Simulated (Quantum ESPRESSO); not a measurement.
# HfO2 (Fm-3m): modes at Γ and the response to a field

Which modes does HfO2 (Fm-3m) have at the zone centre?

Calculated with Quantum ESPRESSO 7.5; DFT PBE, scalar-relativistic, plane waves, PseudoDojo norm-conserving pseudopotentials.

**1. Set-up**

Symmetry: Fm-3m, No. 225, cubic system. The conventional cell has a = 5.115 Å, b = 5.115 Å, c = 5.115 Å, α = 90.00°, β = 90.00°, γ = 90.00°. Nearest to Hf lie 8 O at 2.21 Å. O has 4 Hf at 2.21 Å nearest. Farther neighbours and most contacts between anions are not listed.

**2. A first look**

Before anything dear is run, a loose run with smearing shows whether this is a metal and how far the cell is from rest.

Input file probe.in:

```
&control
   calculation = 'scf'
   prefix = 'x'
   outdir = './tmp'
   pseudo_dir = './pseudo'
   tprnfor = .true.
   tstress = .true.
   verbosity = 'high'
/
&system
   ibrav = 2
   celldm(1) = 9.66594913
   nat = 3
   ntyp = 2
   ecutwfc = 92.0
   occupations = 'smearing'
   smearing = 'gaussian'
   degauss = 0.01
/
&electrons
   conv_thr = 1.0d-07
   mixing_beta = 0.7
   electron_maxstep = 100
/
ATOMIC_SPECIES
 Hf    178.4900  Hf.upf
 O      15.9990  O.upf
ATOMIC_POSITIONS crystal
 Hf     0.000000000   0.000000000   0.000000000
 O      0.750000000   0.750000000   0.750000000
 O      0.250000000   0.250000000   0.250000000
K_POINTS automatic
 6 6 6 0 0 0
```

On the command line:

```
$ OMP_NUM_THREADS=1 mpirun -n 4 pw.x -nk 4 -in probe.in > probe.out
```

The program printed:

```text
[banners, grids, parts of the stress and lines that vanish by symmetry left out]
Program PWSCF v.7.5
     bravais-lattice index     =            2
     lattice parameter (alat)  =       9.6659  a.u.
[...]
kinetic-energy cutoff     =      92.0000  Ry
     charge density cutoff     =     368.0000  Ry
     scf convergence threshold =      1.0E-07
[...]
Exchange-correlation= PBE
                           (   1   4   3   4   0   0   0)
[...]
48 Sym. Ops., with inversion, found
[...]
(     0          1          0      )
                  (     0          0          1      )
[...]
(  0.0000000  1.0000000  0.0000000 )
                  (  0.0000000  0.0000000  1.0000000 )
[...]
(     1          0         -1      )
                  (     0          0         -1      )
[...]
(     0          1         -1      )
                  (     0          1          0      )
[...]
( -1.0000000  0.0000000  0.0000000 )
                  (  0.0000000  1.0000000  0.0000000 )
[...]
number of k points=    16  Gaussian smearing, width (Ry)=  0.0100
[...]
End of self-consistent calculation
[...]
the Fermi energy is    14.1481 ev
!    total energy              =    -179.41074734 Ry
[...]
convergence has been achieved in  10 iterations
[...]
atom    1 type  1   force =     0.00000000    0.00000000    0.00000000
     atom    2 type  2   force =     0.00000000   -0.00000000    0.00000000
     atom    3 type  2   force =     0.00000000    0.00000000   -0.00000000
[...]
Total force =     0.000000     Total SCF correction =     0.000000
[...]
total   stress  (Ry/bohr**3)                   (kbar)     P=      -48.65
[...]
XML data file, charge density, pseudopotentials, collected wavefunctions

   JOB DONE.
```

Run time: 6.4 s. Hardware: 4 MPI ranks of Arm Neoverse V1, shared host.

Numbers from this step:

| Property | Result |
| --- | --- |
| volume per atom | 11.15 Å³ |
| pressure | -4.865 GPa |
| gap on the k-mesh | 3.767 eV |

A gap of 3.8 eV opens on this mesh, so the crystal is taken as an insulator; the start stands at -4.9 GPa.

**3. Relaxation**

The relaxation runs at a cutoff a fifth above that of the response, since stress converges more slowly with the basis than frequencies do. Forces and stress are brought to rest with tight thresholds.

Input file relax.in:

```
&control
   calculation = 'vc-relax'
   prefix = 'x'
   outdir = './tmp'
   pseudo_dir = './pseudo'
   tprnfor = .true.
   tstress = .true.
   forc_conv_thr = 2.0d-05
   etot_conv_thr = 1.0d-07
   nstep = 40
/
&system
   ibrav = 2
   celldm(1) = 9.66594913
   nat = 3
   ntyp = 2
   ecutwfc = 110
   occupations = 'fixed'
   nbnd = 14
/
&electrons
   conv_thr = 1.0d-11
   mixing_beta = 0.7
   electron_maxstep = 100
/
&ions
/
&cell
   press_conv_thr = 0.2
/
ATOMIC_SPECIES
 Hf    178.4900  Hf.upf
 O      15.9990  O.upf
ATOMIC_POSITIONS crystal
 Hf     0.000000000   0.000000000   0.000000000
 O      0.750000000   0.750000000   0.750000000
 O      0.250000000   0.250000000   0.250000000
K_POINTS automatic
 8 8 8 0 0 0
```

On the command line:

```
$ OMP_NUM_THREADS=1 mpirun -n 4 pw.x -nk 4 -in relax.in > relax.out
```

The program printed:

```text
[banners, grids, parts of the stress and lines that vanish by symmetry left out]
[banner, memory and clock lines left out]
Program PWSCF v.7.5

[...]
kinetic-energy cutoff     =     110.0000  Ry
     charge density cutoff     =     440.0000  Ry
     scf convergence threshold =      1.0E-11
[...]
energy convergence thresh.=      1.0E-07
     force convergence thresh. =      2.0E-05
     press convergence thresh. =      2.0E-01
     Exchange-correlation= PBE
                           (   1   4   3   4   0   0   0)
[...]
48 Sym. Ops., with inversion, found
[...]
number of k points=    29
[...]
End of self-consistent calculation
[...]
highest occupied, lowest unoccupied level (ev):    11.9365   15.7038
!    total energy              =    -179.41077628 Ry
[...]
convergence has been achieved in  21 iterations
[...]
atom    1 type  1   force =     0.00000000    0.00000000    0.00000000
     atom    2 type  2   force =    -0.00000000   -0.00000000    0.00000000
     atom    3 type  2   force =     0.00000000    0.00000000    0.00000000
     Total force =     0.000000     Total SCF correction =     0.000000
[...]
total   stress  (Ry/bohr**3)                   (kbar)     P=      -48.66
[...]
number of bfgs steps    =   0
[...]
CELL_PARAMETERS (alat=  9.66594913)
[...]
ATOMIC_POSITIONS (crystal)
Hf               0.0000000000        0.0000000000        0.0000000000
O                0.7500000000        0.7500000000        0.7500000000
O                0.2500000000        0.2500000000        0.2500000000
[...]
New effective cutoffs (rho, wfc):  446.80  111.84
[...]
End of self-consistent calculation
[...]
highest occupied, lowest unoccupied level (ev):    12.3444   16.1791
!    total energy              =    -179.41151191 Ry
[...]
convergence has been achieved in   8 iterations
[...]
atom    1 type  1   force =    -0.00000000    0.00000000   -0.00000000
     atom    2 type  2   force =     0.00000000    0.00000000    0.00000000
     atom    3 type  2   force =     0.00000000    0.00000000   -0.00000000
     Total force =     0.000000     Total SCF correction =     0.000000
[...]
total   stress  (Ry/bohr**3)                   (kbar)     P=       11.01
[...]
number of bfgs steps    =   1
[...]
CELL_PARAMETERS (alat=  9.66594913)
[...]
ATOMIC_POSITIONS (crystal)
Hf              -0.0000000000       -0.0000000000        0.0000000000
[...]
New effective cutoffs (rho, wfc):  445.45  111.50
[...]
End of self-consistent calculation
[...]
highest occupied, lowest unoccupied level (ev):    12.2692   16.0916
!    total energy              =    -179.41154811 Ry
[...]
convergence has been achieved in  10 iterations
[...]
atom    1 type  1   force =     0.00000000   -0.00000000   -0.00000000
     atom    2 type  2   force =     0.00000000    0.00000000   -0.00000000
     atom    3 type  2   force =    -0.00000000   -0.00000000    0.00000000
     Total force =     0.000000     Total SCF correction =     0.000000
[...]
total   stress  (Ry/bohr**3)                   (kbar)     P=       -0.37
[...]
number of bfgs steps    =   2
[...]
CELL_PARAMETERS (alat=  9.66594913)
[...]
ATOMIC_POSITIONS (crystal)
[...]
New effective cutoffs (rho, wfc):  445.49  111.51
[...]
End of self-consistent calculation
[...]
highest occupied, lowest unoccupied level (ev):    12.2716   16.0944
!    total energy              =    -179.41154815 Ry
[...]
convergence has been achieved in   6 iterations
[...]
atom    1 type  1   force =     0.00000000    0.00000000    0.00000000
     atom    2 type  2   force =     0.00000000    0.00000000   -0.00000000
     atom    3 type  2   force =     0.00000000    0.00000000    0.00000000
     Total force =     0.000000     Total SCF correction =     0.000000
[...]
total   stress  (Ry/bohr**3)                   (kbar)     P=       -0.00
[...]
bfgs converged in   4 scf cycles and   3 bfgs steps
[...]
End of BFGS Geometry Optimization
     Final enthalpy           =    -179.4115481479 Ry
     File ./tmp/x.bfgs deleted, as requested
[...]
CELL_PARAMETERS (alat=  9.66594913)
[...]
ATOMIC_POSITIONS (crystal)
[...]
O                0.7500000000        0.7500000000        0.7500000000
O                0.2500000000        0.2500000000        0.2500000000
[...]
Final scf calculation at the relaxed structure.
[...]
kinetic-energy cutoff     =     110.0000  Ry
     charge density cutoff     =     440.0000  Ry
     scf convergence threshold =      1.0E-13
[...]
press convergence thresh. =      2.0E-01
     Exchange-correlation= PBE
                           (   1   4   3   4   0   0   0)
[...]
48 Sym. Ops., with inversion, found
[...]
number of k points=    29
[...]
End of self-consistent calculation
[...]
highest occupied, lowest unoccupied level (ev):    12.2716   16.0944
!    total energy              =    -179.41154701 Ry
[...]
convergence has been achieved in  33 iterations
[...]
atom    1 type  1   force =    -0.00000000    0.00000000   -0.00000000
     atom    2 type  2   force =     0.00000000    0.00000000   -0.00000000
     atom    3 type  2   force =    -0.00000000   -0.00000000    0.00000000
     Total force =     0.000000     Total SCF correction =     0.000000
[...]
total   stress  (Ry/bohr**3)                   (kbar)     P=       -0.01
[...]
XML data file, charge density, pseudopotentials, collected wavefunctions
```

Run time: 77 s. Hardware: 4 MPI ranks.

The steps of the relaxation:

```csv
step,energy less that of the first step (eV),largest force (eV/Å),pressure (GPa),volume (Å³)
1,0.0000,0.0000,-4.87,33.46
2,-0.0100,0.0000,1.10,32.63
3,-0.0105,0.0000,-0.04,32.78
4,-0.0105,0.0000,0.00,32.78
5,-0.0105,0.0000,0.00,32.78
```

```csv
"conventional cell, symmetrised",before,after,change
a (Å),5.115,5.080,-0.7 %
b (Å),5.115,5.080,-0.7 %
c (Å),5.115,5.080,-0.7 %
volume (Å³/atom),11.15,10.93,-2.0 %
```

Final coordinates:

```
Hf O
1.0
    -2.54007    0.00000    2.54007
     0.00000    2.54007    2.54007
    -2.54007    2.54007    0.00000
Hf O
1 2
Direct
  0.00000 0.00000 0.00000
  0.75000 0.75000 0.75000
  0.25000 0.25000 0.25000
```

The last row of the table of steps is pw.x's closing run on a basis chosen anew for the final cell, so its energy can jump.

This step gave:

* volume per atom: 10.93 Å³
* pressure: -0.001 GPa
* gap on the k-mesh: 3.823 eV

The volume changes by -2.0 % from the cell with which this run began.

**4. Self-consistent run for the response**

Perturbation theory inherits every error of the wavefunctions, so the threshold is set near the limit of the arithmetic. With a gap, occupations are fixed, which also allows the response to an electric field.

Input file scf.in:

```
&control
   calculation = 'scf'
   prefix = 'x'
   outdir = './tmp'
   pseudo_dir = './pseudo'
   tprnfor = .true.
   tstress = .true.
/
&system
   ibrav = 2
   celldm(1) = 9.6000921
   nat = 3
   ntyp = 2
   ecutwfc = 92.0
   occupations = 'fixed'
   nbnd = 14
/
&electrons
   conv_thr = 1.0d-12
   mixing_beta = 0.7
   electron_maxstep = 100
/
ATOMIC_SPECIES
 Hf    178.4900  Hf.upf
 O      15.9990  O.upf
ATOMIC_POSITIONS crystal
 Hf     0.000000000   0.000000000   0.000000000
 O      0.750000000   0.750000000   0.750000000
 O      0.250000000   0.250000000   0.250000000
K_POINTS automatic
 8 8 8 0 0 0
```

On the command line:

```
$ OMP_NUM_THREADS=1 mpirun -n 4 pw.x -nk 4 -in scf.in > scf.out
```

The program printed:

```text
[banners, grids, parts of the stress and lines that vanish by symmetry left out]
[banner, memory and clock lines left out]
Program PWSCF v.7.5

[...]
kinetic-energy cutoff     =      92.0000  Ry
     charge density cutoff     =     368.0000  Ry
     scf convergence threshold =      1.0E-12
[...]
Exchange-correlation= PBE
                           (   1   4   3   4   0   0   0)
[...]
48 Sym. Ops., with inversion, found
[...]
number of k points=    29
[...]
End of self-consistent calculation
[...]
highest occupied, lowest unoccupied level (ev):    12.2716   16.0945
!    total energy              =    -179.41151940 Ry
[...]
convergence has been achieved in  19 iterations
[...]
atom    1 type  1   force =    -0.00000000   -0.00000000   -0.00000000
     atom    2 type  2   force =     0.00000000    0.00000000    0.00000000
     atom    3 type  2   force =     0.00000000    0.00000000    0.00000000
     Total force =     0.000000     Total SCF correction =     0.000000
[...]
total   stress  (Ry/bohr**3)                   (kbar)     P=       -0.04
[...]
XML data file, charge density, pseudopotentials, collected wavefunctions
```

Run time: 18 s. Hardware: 4 MPI ranks.

Read from the output:

```
pressure : -0.004 GPa
```

The cell stands at -0.004 GPa, close enough for phonons.

(Continued in part 2 of 5.)

[Host names and launcher messages were left out of these logs when they were recorded.]

[Logs are printed without paths, hosts, clocks, repeated set-up lines and the standing remarks that a program may print on its own settings, such as how far it seeks lower states.]

[Hosts, paths, dates, database ids (printed as entryN), source tags and the programs' standing remarks are cut or masked in the printed files.]
